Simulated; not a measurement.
# Dielectric response of AlAs (110) films

How well do thin zincblende AlAs (110) films screen a perpendicular field?

Method: plane-wave DFT, PBE, built-in PAW, in the first sound run; inputs show where later runs differ.

## Step 1: Starting point

The cell holds 10 atoms: 5 Al and 5 As. Cell: a = 4.002 Å, b = 5.660 Å, c = 26.004 Å, α = 90.0°, β = 90.0°, γ = 90.0°. It derives from AlAs (zincblende AlAs). Vacuum lies along c.

As a file:

```cif
data_structure
_symmetry_space_group_name_H-M 'P 1'
_symmetry_Int_Tables_number 1
_cell_length_a 4.0022
_cell_length_b 5.6600
_cell_length_c 26.0044
_cell_angle_alpha 90.000
_cell_angle_beta 90.000
_cell_angle_gamma 90.000
_cell_volume 589.07
loop_
_atom_site_label
_atom_site_type_symbol
_atom_site_fract_x
_atom_site_fract_y
_atom_site_fract_z
_atom_site_occupancy
Al1 Al 0.50000 0.50000 0.34609 1
As2 As 0.00000 0.75000 0.34609 1
Al3 Al 0.00000 0.00000 0.42305 1
As4 As 0.50000 0.25000 0.42305 1
Al5 Al 0.50000 0.50000 0.50000 1
As6 As 0.00000 0.75000 0.50000 1
Al7 Al 0.00000 0.00000 0.57695 1
As8 As 0.50000 0.25000 0.57695 1
Al9 Al 0.50000 0.50000 0.65391 1
As10 As 0.00000 0.75000 0.65391 1
```

## Step 2: Relaxation, 10 atoms, units 5

The structure is relaxed first, because levels and dipoles at a surface follow the positions of the outer atoms.

input.yaml

```yaml
crystal:
  lattice:
    - [4.00222438, 0.0, 0.0]
    - [0.0, 5.66, 0.0]
    - [0.0, 0.0, 26.004448763]
  atoms:
    - { symbol: Al, position: [0.5, 0.5, 0.3460946272] }
    - { symbol: As, position: [0.0, 0.75, 0.3460946272] }
    - { symbol: Al, position: [0.0, 0.0, 0.4230473136] }
    - { symbol: As, position: [0.5, 0.25, 0.4230473136] }
    - { symbol: Al, position: [0.5, 0.5, 0.5] }
    - { symbol: As, position: [0.0, 0.75, 0.5] }
    - { symbol: Al, position: [0.0, 0.0, 0.5769526864] }
    - { symbol: As, position: [0.5, 0.25, 0.5769526864] }
    - { symbol: Al, position: [0.5, 0.5, 0.6539053728] }
    - { symbol: As, position: [0.0, 0.75, 0.6539053728] }
kpoints:
  mp_grid: { grid: [8, 6, 1] }
hamiltonian:
  xc: pbe
scf:
  occupations: { method: fixed }
  convergence: { dr2_threshold: 1.0e-09 }
efield:
  axis: 3
  dipole_correction: true
  ramp_position: 0.97
  ramp_width: 0.06
relax:
  f_tol: 0.003
  max_steps: 100
output:
  write_potential: true
  write_density: true
  volumetric_format: npy
```

Run with:

```sh
$ dft run input.yaml --threads 4 --pin off --max-ram 8192MiB --backend cpu --events-out ev --progress --plain --runs-dir out
```

Numbers of over 12 decimals in the logs are rounded to 6 here.

The program printed:

```text
Engine: dft, aarch64-unknown-linux-gnu
Pseudopotentials: kind: paw
Pseudopotential: Al, paw, valence charge 3, recommended cutoff 420 eV (normal), Al.paw
Pseudopotential: As, paw, valence charge 15, recommended cutoff 420 eV (normal), As.paw
Functional definition: PBE
  parameter kappa = 0.804
  parameter beta = 0.066725
  exchange = pbe_x(kappa = kappa, mu = beta*pi^2/3)
  correlation = pbe_c(beta = beta)
Crystal: 10 atoms, lattice volume = 589.068 Å³
Basis set: ecut = 420 eV, 11581 PW (Γ), exchange–correlation on 54×80×360 points (8 copies of the dense FFT grid, shifted against one another)
Bands: 55, of which v1, the nominal top of the filled ones, is band 45 counted from 1 (44 counted from 0)
Symmetry: 2 space group operations
k-points: 20 of 48 (time reversal used)
Non-local potential: Al, projectors of the file, l = 0: 2, l = 1: 2, l = 2: 1
Non-local potential: As, projectors of the file, l = 0: 2, l = 1: 2, l = 2: 3, l = 3: 1
PAW form: soft (Blöchl's): semilocal exchange-correlation on the pseudo side does not see the compensation charge
PAW one-centre angular grid: Al, 110 points (default); XC on 64 Gauss nodes
PAW one-centre angular grid: As, 590 points (default); XC on 64 Gauss nodes
Initial density: superposition of atomic densities (neutral atoms: chi_scale 0, normalization atom), corrected by the library's trained network
Initial wavefunctions: pseudopotential atomic-orbital guess
Functional: x = pbe(κ = 0.804, μ = 0.219515), c = pbe(β = 0.066725)
SCF iter   1: F=—  HF=-26969.556516 eV  |F-HF|=—  |Δ(HF+E_count)|=         —  Δρ=1.76e-3  dr2=4.88e-2  ethr=1.77e-3  p=-0.000 e·Å  D=-5.09e-15 V/Å  ΔV_dip=0.00 eV  dr2_dipole=6.82e-11  V_vac-E_F(+/−)=4.76/4.76 eV  ⟨swp⟩=5.2  Hψ=3615  notcnv=0  defer=160
efield: sawtooth ramp at fractional position 0.9700 (set: `efield.ramp_position`, or a place that a band, a saddle search or an elastic batch's reference lends), width 0.0600; the density the first Hamiltonian is built on has a dipole p = -0.000 e·Å; the dipole correction subtracts the counter field D = -5.09e-15 V/Å, which shifts the + side's vacuum level by +0.00 eV against the − side's; the planar-averaged density in the ramp window peaks in size at 3.9e-6 e/Å³
preconditioner: auto → Resta (q_TF=auto, 1.995 Å⁻¹)  ε∞=2.6  [insulator: Δε(μ)=0.453 eV  Ē_g=7.742 eV  n_scr=84 (ndim 8)  ℏωp=9.7 eV  f_vac=0.556  ε∞_Penn≈2.6  vacuum switching on, ρ_ref=4.3e-3 e/Å³]
SCF iter   2: F=—  HF=-26969.549674 eV  |F-HF|=—  |Δ(HF+E_count)|=   6.84e-3  Δρ=8.23e-4  dr2=6.78e-3  ethr=5.42e-5  p=0.000 e·Å  D=1.26e-6 V/Å  ΔV_dip=-0.00 eV  dr2_dipole=9.75e-10  V_vac-E_F(+/−)=4.68/4.68 eV  ⟨swp⟩=3.1  Hψ=1709  notcnv=0  defer=160  κ⁻¹=1.0e0(r=1)
density mixer auto → broyden: gapped, with many states about μ (density of states about μ 0.55 of a free-electron gas's, 84 screened modes)
SCF iter   3: F=—  HF=-26969.550034 eV  |F-HF|=—  |Δ(HF+E_count)|=   3.61e-4  Δρ=3.82e-4  dr2=1.45e-3  ethr=7.54e-6  p=-0.000 e·Å  D=-4.79e-6 V/Å  ΔV_dip=0.00 eV  dr2_dipole=5.89e-9  V_vac-E_F(+/−)=4.67/4.67 eV  ⟨swp⟩=2.0  Hψ=1618  notcnv=0  defer=160  κ⁻¹=6.2e-2(r=2)
SCF iter   4: F=—  HF=-26969.550433 eV  |F-HF|=—  |Δ(HF+E_count)|=   3.99e-4  Δρ=1.01e-4  dr2=8.47e-5  ethr=1.61e-6  p=0.000 e·Å  D=1.39e-5 V/Å  ΔV_dip=-0.00 eV  dr2_dipole=5.72e-8  V_vac-E_F(+/−)=4.65/4.65 eV  ⟨swp⟩=2.0  Hψ=1367  notcnv=0  defer=160  κ⁻¹=3.7e-3(r=3)
SCF iter   5: F=—  HF=-26969.550483 eV  |F-HF|=—  |Δ(HF+E_count)|=   4.97e-5  Δρ=3.64e-5  dr2=1.07e-5  ethr=9.41e-8  p=-0.000 e·Å  D=-3.18e-5 V/Å  ΔV_dip=0.00 eV  dr2_dipole=2.85e-7  V_vac-E_F(+/−)=4.65/4.65 eV  ⟨swp⟩=2.0  Hψ=1380  notcnv=0  defer=150  κ⁻¹=1.1e-3(r=4)
SCF iter   6: F=—  HF=-26969.550497 eV  |F-HF|=—  |Δ(HF+E_count)|=   1.35e-5  Δρ=1.62e-5  dr2=3.43e-6  ethr=1.19e-8  p=0.000 e·Å  D=5.53e-5 V/Å  ΔV_dip=-0.00 eV  dr2_dipole=8.66e-7  V_vac-E_F(+/−)=4.65/4.66 eV  ⟨swp⟩=2.0  Hψ=1429  notcnv=0  defer=128  κ⁻¹=2.9e-4(r=5)
SCF iter   7: F=—  HF=-26969.550514 eV  |F-HF|=—  |Δ(HF+E_count)|=   1.72e-5  Δρ=9.79e-6  dr2=1.28e-6  ethr=3.81e-9  p=-0.000 e·Å  D=-3.60e-5 V/Å  ΔV_dip=0.00 eV  dr2_dipole=3.60e-7  V_vac-E_F(+/−)=4.65/4.65 eV  ⟨swp⟩=2.0  Hψ=1246  notcnv=0  defer=115  κ⁻¹=5.8e-5(r=6)
SCF iter   8: F=—  HF=-26969.550515 eV  |F-HF|=—  |Δ(HF+E_count)|=   7.71e-7  Δρ=4.54e-6  dr2=1.65e-7  ethr=1.42e-9  p=0.000 e·Å  D=5.79e-6 V/Å  ΔV_dip=-0.00 eV  dr2_dipole=9.25e-9  V_vac-E_F(+/−)=4.65/4.65 eV  ⟨swp⟩=2.0  Hψ=1308  notcnv=0  defer=116  κ⁻¹=8.7e-6(r=7)
SCF iter   9: F=—  HF=-26969.550515 eV  |F-HF|=—  |Δ(HF+E_count)|=   2.39e-7  Δρ=1.26e-6  dr2=1.31e-8  ethr=1.84e-10  p=-0.000 e·Å  D=-5.22e-8 V/Å  ΔV_dip=0.00 eV  dr2_dipole=1.53e-12  V_vac-E_F(+/−)=4.65/4.65 eV  ⟨swp⟩=2.0  Hψ=1408  notcnv=0  defer=116  κ⁻¹=4.4e-7(r=8)
SCF iter  10: F=—  HF=-26969.550515 eV  |F-HF|=—  |Δ(HF+E_count)|=   1.52e-8  Δρ=4.31e-7  dr2=1.14e-9  ethr=1.46e-11  p=0.000 e·Å  D=1.47e-8 V/Å  ΔV_dip=-0.00 eV  dr2_dipole=1.66e-13  V_vac-E_F(+/−)=4.65/4.65 eV  ⟨swp⟩=2.8  Hψ=1896  notcnv=0  defer=116  κ⁻¹=8.8e-7(r=8)
SCF iter  11: F=-26969.550515 eV  HF=-26969.550515 eV  |F-HF|=3.93e-10  |Δ(HF+E_count)|=   3.14e-9  Δρ=1.50e-7  dr2=1.54e-10  ethr=1.11e-12  p=-0.000 e·Å  D=-1.54e-8 V/Å  ΔV_dip=0.00 eV  dr2_dipole=5.98e-14  V_vac-E_F(+/−)=4.65/4.65 eV  ⟨swp⟩=7.8  Hψ=5562  notcnv=0
SCF 1 converged in 11 iterations: F = -26969.550515 eV  dr2 = 1.54e-10
  greatest PAW one-centre occupation: 0.999 electrons in one spin orbital (limit 2), on the As atom at site 1 (counted from 0), in its partial waves of l = 2
relax step   1: F+E_penalty+E_count = -26969.55051478 eV  Δ(F+E_penalty+E_count) = +0.000e0 eV  max|allowed force component| = 1.425e0 eV/Å  Δτ_max = 0.0000 Å  (11 SCF iters, accepted)
Initial density: handed on by an earlier stage of this run
Initial wavefunctions: those handed on with the density
iter 1 solved again at ethr=1.29e-4 eV; its pass at ethr=3.10e-3 eV (dr2=1.16e-1 eV) is discarded
SCF iter   1: F=—  HF=-26970.550869 eV  |F-HF|=—  |Δ(HF+E_count)|=         —  Δρ=3.83e-3  dr2=1.15e-1  ethr=1.29e-4  p=-0.000 e·Å  D=-1.54e-8 V/Å  ΔV_dip=0.00 eV  dr2_dipole=1.23e-12  V_vac-E_F(+/−)=4.97/4.97 eV  ⟨swp⟩=1.8  Hψ=3909  notcnv=0  defer=158
[...]
SCF 3 converged in 11 iterations: F = -26970.970026 eV  dr2 = 2.55e-10
relax step   3: F+E_penalty+E_count = -26970.97002575 eV  Δ(F+E_penalty+E_count) = -4.240e-1 eV  max|allowed force component| = 2.910e-1 eV/Å  Δτ_max = 0.1988 Å  (11 SCF iters, accepted)
[...]
relax step   4: F+E_penalty+E_count = -26971.02749943 eV  Δ(F+E_penalty+E_count) = -5.747e-2 eV  max|allowed force component| = 7.321e-2 eV/Å  Δτ_max = 0.1197 Å  (10 SCF iters, accepted)
[...]
relax step   5: F+E_penalty+E_count = -26971.02907104 eV  Δ(F+E_penalty+E_count) = -1.572e-3 eV  max|allowed force component| = 3.609e-2 eV/Å  Δτ_max = 0.0142 Å  (8 SCF iters, accepted)
[...]
relax step   6: F+E_penalty+E_count = -26971.02937272 eV  Δ(F+E_penalty+E_count) = -3.017e-4 eV  max|allowed force component| = 1.279e-2 eV/Å  Δτ_max = 0.0056 Å  (8 SCF iters, accepted)
SCF iter   1: F=—  HF=-26971.029371 eV  |F-HF|=—  |Δ(HF+E_count)|=         —  Δρ=2.81e-5  dr2=6.95e-6  ethr=4.91e-8  p=-0.000 e·Å  D=-1.69e-7 V/Å  ΔV_dip=0.00 eV  dr2_dipole=4.98e-12  V_vac-E_F(+/−)=5.22/5.22 eV  ⟨swp⟩=2.0  Hψ=1860  notcnv=0  defer=160
efield: sawtooth ramp at fractional position 0.9700 (set: `efield.ramp_position`, or a place that a band, a saddle search or an elastic batch's reference lends), width 0.0600; the density the first Hamiltonian is built on has a dipole p = -0.000 e·Å; the dipole correction subtracts the counter field D = -1.69e-7 V/Å, which shifts the + side's vacuum level by +0.00 eV against the − side's; the planar-averaged density in the ramp window peaks in size at 1.5e-7 e/Å³
preconditioner: auto → Resta (q_TF=auto, 1.995 Å⁻¹)  ε∞=2.5  [insulator: Δε(μ)=0.726 eV  Ē_g=7.853 eV  n_scr=84 (ndim 8)  ℏωp=9.7 eV  f_vac=0.565  ε∞_Penn≈2.5  vacuum switching on, ρ_ref=4.5e-3 e/Å³]
SCF iter   2: F=—  HF=-26971.029386 eV  |F-HF|=—  |Δ(HF+E_count)|=   1.49e-5  Δρ=1.36e-5  dr2=9.57e-7  ethr=7.72e-9  p=0.000 e·Å  D=1.86e-7 V/Å  ΔV_dip=-0.00 eV  dr2_dipole=5.66e-12  V_vac-E_F(+/−)=5.22/5.22 eV  ⟨swp⟩=2.0  Hψ=1458  notcnv=0  defer=67  κ⁻¹=1.0e0(r=1)
density mixer auto → broyden: gapped, where msr1 would fit the directions that read negative (density of states about μ 0.15 of a free-electron gas's, 84 screened modes)
SCF iter   3: F=—  HF=-26971.029385 eV  |F-HF|=—  |Δ(HF+E_count)|=   5.56e-8  Δρ=5.07e-6  dr2=1.22e-7  ethr=1.06e-9  p=-0.000 e·Å  D=-3.23e-7 V/Å  ΔV_dip=0.00 eV  dr2_dipole=1.77e-11  V_vac-E_F(+/−)=5.22/5.22 eV  ⟨swp⟩=2.0  Hψ=1333  notcnv=0  defer=67  κ⁻¹=7.8e-2(r=2)
SCF iter   4: F=—  HF=-26971.029385 eV  |F-HF|=—  |Δ(HF+E_count)|=   1.16e-8  Δρ=2.01e-6  dr2=2.53e-8  ethr=1.35e-10  p=0.000 e·Å  D=4.38e-7 V/Å  ΔV_dip=-0.00 eV  dr2_dipole=3.06e-11  V_vac-E_F(+/−)=5.22/5.22 eV  ⟨swp⟩=2.0  Hψ=1328  notcnv=0  defer=67  κ⁻¹=1.9e-2(r=3)
SCF iter   5: F=—  HF=-26971.029385 eV  |F-HF|=—  |Δ(HF+E_count)|=   3.59e-9  Δρ=5.09e-7  dr2=1.89e-9  ethr=2.81e-11  p=-0.000 e·Å  D=-3.58e-7 V/Å  ΔV_dip=0.00 eV  dr2_dipole=2.16e-11  V_vac-E_F(+/−)=5.22/5.22 eV  ⟨swp⟩=2.0  Hψ=1367  notcnv=0  defer=67  κ⁻¹=8.8e-4(r=4)
SCF iter   6: F=-26971.029385 eV  HF=-26971.029385 eV  |F-HF|=6.18e-11  |Δ(HF+E_count)|=  7.57e-10  Δρ=1.65e-7  dr2=2.64e-10  ethr=1.11e-12  p=0.000 e·Å  D=6.10e-7 V/Å  ΔV_dip=-0.00 eV  dr2_dipole=5.84e-11  V_vac-E_F(+/−)=5.22/5.22 eV  ⟨swp⟩=7.6  Hψ=5630  notcnv=0
SCF 7 converged in 6 iterations: F = -26971.029385 eV  dr2 = 2.64e-10
relax step   7: F+E_penalty+E_count = -26971.02938546 eV  Δ(F+E_penalty+E_count) = -1.274e-5 eV  max|allowed force component| = 1.562e-3 eV/Å  Δτ_max = 0.0015 Å  (6 SCF iters, accepted)
NSCF: frozen V_eff on 20 k-points
the band table was solved once a step of the walk had ended and its energy, with any forces and stress, was formed, with the checks that follow a solve (6228 applications of the Hamiltonian). They found nothing against the state; the energy, forces and stress were not computed again (output.eigenvalues in the input reference)
WARN: The output density's exchange-correlation potential varies sharply where the density is thin. Do not read a vacuum level from v_tot or v_xc, or from such a field of the output density. On a cell that repeats whose density bears no net charge and no dipole along the vacuum's axis use v_es (v_loc + v_h of the components); under efield.dipole_correction with no amplitude use v_es + v_field, which holds any externa [...]
SCF converged after 6 iterations
Stability not checked: this state was not tested for a lower state beside it, because the mixer in use, unlike msr1, does not test its closes by its own steps (another_mixer; see scf.mixing.algorithm and scf.lower_state_search)
Free energy (F): -26971.029385 eV
Harris-Foulkes:  -26971.029385 eV  (|F-HF|=6.18e-11)
Internal energy: -26971.029385 eV  (E = F + TS)
E sigma→0 (E₀):  -26971.029385 eV
Fermi energy:    -0.730066 eV
Dipole field:    D = -0.000005 V/Å  (p = -0.000018 e·Å, saw-weighted, corrected)
Work function:   Φ+ = 5.2237 eV   Φ− = 5.2236 eV
Levels:          The Fermi level and band energies are counted from a zero that moves with the ramp; work functions are not
--- Per-component energies (eV) ---
  E_band       = -1959.944669
  E_kinetic    = 625.110032
  E_local      = -61994.167680  (includes V_loc(G=0)·N_el)
  E_nonlocal   = -3300.455315
  E_hartree    = 31052.672660
  E_xc         = -591.313997
  E_vxc        = -536.303783  (∫ρ·V_xc dr)
  E_paw        = -11513.473062  (= ΣΔE_a)
  E_vpaw       = 1140.526496  (= ΣTr[D̂ρ^β])
  E_aug_tail   = 0.000030  (compensation charges beyond the density's cutoff)
  E_efield     = 0.000000  (sawtooth field / dipole correction)
  E_vefield    = 0.000000  (∫n·V_field dr)
  E_ewald      = 18750.597945
  E_smearing   = -0.000000  (= −TS)
  E_closure    = 0.000000  (closes the sum)
  Σ components = -26971.029385   (vs F -26971.029385, Δ=0.00e0)
--- Forces (eV/Å), atoms counted from 1 ---
  atom   1  Al     0.00000000    -0.00026386    -0.00004756
  atom   2  As     0.00000000     0.00002932     0.00051593
  atom   3  Al     0.00000000     0.00033763    -0.00060166
  atom   4  As     0.00000000     0.00046538    -0.00002806
  atom   5  Al     0.00000000    -0.00156208    -0.00000345
  atom   6  As     0.00000000     0.00042556     0.00000614
  atom   7  Al     0.00000000     0.00033619     0.00059534
  atom   8  As     0.00000000     0.00046681     0.00003559
  atom   9  Al     0.00000000    -0.00026685     0.00004565
  atom  10  As     0.00000000     0.00002834    -0.00051303
  max |Σ_I F_I| component: 4.89e-6 eV/Å
--- Band table (eV; the first three rows and the last of 20) ---
  k-point 0: bands = [... 41 lower, -1.2959, -1.1531, -1.0252, -0.7301, 0.8541, 1.0940, 1.4513, 1.8966, ... 6 higher]
  k-point 1: bands = [... 41 lower, -1.3898, -1.1285, -1.1082, -0.9221, 0.9551, 1.4995, 1.5151, 1.9287, ... 6 higher]
  k-point 2: bands = [... 41 lower, -1.3835, -1.3498, -1.3283, -1.1157, 1.1757, 1.5063, 1.7427, 1.8664, ... 6 higher]
  k-point 19: bands = [... 41 lower, -2.2585, -1.8687, -1.2789, -1.2783, 0.8073, 1.6677, 2.0974, 2.5038, ... 6 higher]
--- Relaxed structure (7 steps of the walk, 7 accepted, 0 SCFs on fresh bases) ---
  F+E_penalty+E_count = -26971.02938546 eV   max|allowed force component| = 1.562e-3 eV/Å
  atoms:
    - { symbol: Al, position: [0.5, 0.555759, 0.361700] }
    - { symbol: As, position: [0.0, 0.763778, 0.334032] }
    - { symbol: Al, position: [0.0, -0.028554, 0.418284] }
    - { symbol: As, position: [0.5, 0.226715, 0.421922] }
    - { symbol: Al, position: [0.5, 0.478274, 0.500000] }
    - { symbol: As, position: [0.0, 0.736329, 0.500000] }
    - { symbol: Al, position: [0.0, -0.028554, 0.581716] }
    - { symbol: As, position: [0.5, 0.226715, 0.578078] }
    - { symbol: Al, position: [0.5, 0.555759, 0.638300] }
    - { symbol: As, position: [0.0, 0.763778, 0.665968] }
```

Elapsed: 1.9 min, on 4 threads of Arm Neoverse V1, shared host; peak memory 1.3 GiB; 7.7 min of CPU time.

The steps of the relaxation:

| step | energy less that of the first step (eV) | largest force component (eV/Å) |
| --- | --- | --- |
| 1 | 0.0000 | 1.4249 |
| 2 | -0.9955 | 0.8402 |
| 3 | -1.4195 | 0.2910 |
| 4 | -1.4770 | 0.0732 |
| 5 | -1.4786 | 0.0361 |
| 6 | -1.4789 | 0.0128 |
| 7 | -1.4789 | 0.0016 |

Forces are held to the 2 operations that the run works with; a distortion that breaks them can't arise in this run.

The atoms that moved most (Å):

| atom | dx | dy | dz | length |
| --- | --- | --- | --- | --- |
| Al1 | 0.000 | 0.316 | 0.406 | 0.514 |
| Al9 | 0.000 | 0.316 | -0.406 | 0.514 |
| As2 | 0.000 | 0.078 | -0.314 | 0.323 |
| As10 | 0.000 | 0.078 | 0.314 | 0.323 |
| Al7 | 0.000 | -0.162 | 0.124 | 0.204 |
| Al3 | 0.000 | -0.162 | -0.124 | 0.204 |
| As8 | 0.000 | -0.132 | 0.029 | 0.135 |
| As4 | 0.000 | -0.132 | -0.029 | 0.135 |

Numbers from this step:

- gap on the k-mesh: 0.7261 eV
- dipole along the normal: -1.75e-5 e·Å
- ionisation energy, upper face: 5.224 eV
- electron affinity, upper face: 4.498 eV

Running mean over 2.001 Å of the planar mean; the ramp of the sawtooth is left out. Table of electron's electrostatic potential energy less the highest filled level by z:

| z (Å) | electron's electrostatic potential energy less the highest filled level (eV) |
| --- | --- |
| 3.5 | 5.22 |
| 4.0 | 5.22 |
| 4.5 | 5.22 |
| 5.0 | 5.22 |
| 5.5 | 5.21 |
| 6.0 | 5.18 |
| 6.5 | 5.07 |
| 7.0 | 4.59 |
| 7.5 | 3.58 |
| 8.0 | 2.18 |
| 8.5 | 0.584 |
| 9.0 | -0.495 |
| 9.5 | -1.34 |
| 10.0 | -1.81 |
| 10.5 | -1.86 |
| 11.0 | -1.67 |
| 11.5 | -1.23 |
| 12.0 | -1.08 |
| 12.5 | -1.04 |
| 13.0 | -1.11 |
| 13.5 | -1.04 |
| 14.0 | -1.08 |
| 14.5 | -1.23 |
| 15.0 | -1.67 |
| 15.5 | -1.86 |
| 16.0 | -1.81 |
| 16.5 | -1.35 |
| 17.0 | -0.503 |
| 17.5 | 0.570 |
| 18.0 | 2.17 |
| 18.5 | 3.57 |
| 19.0 | 4.58 |
| 19.5 | 5.07 |
| 20.0 | 5.18 |
| 20.5 | 5.21 |
| 21.0 | 5.22 |
| 21.5 | 5.22 |
| 22.0 | 5.22 |
| 22.5 | 5.22 |

The relaxation took 7 steps and lowered the energy by 1.5 eV; the largest force on the free atoms ends at 0.0016 eV/Å.

The gap is 0.73 eV, with the valence edge 5.22 eV and the conduction edge 4.50 eV under the upper vacuum level.

(Continued in part 2 of 5.)

[Logs are printed without paths, hosts, clocks, repeated set-up lines and the standing remarks that a program may print on its own settings, such as how far it seeks lower states.]

[Hosts, paths, dates, database ids (printed as entryN), source tags and the programs' standing remarks are cut or masked in the printed files.]

[Maps of the electrostatic potential energy from the program leave out the sawtooth potential of an applied field or a dipole correction, so their vacuum need not be flat; planar profiles and work functions include it.]
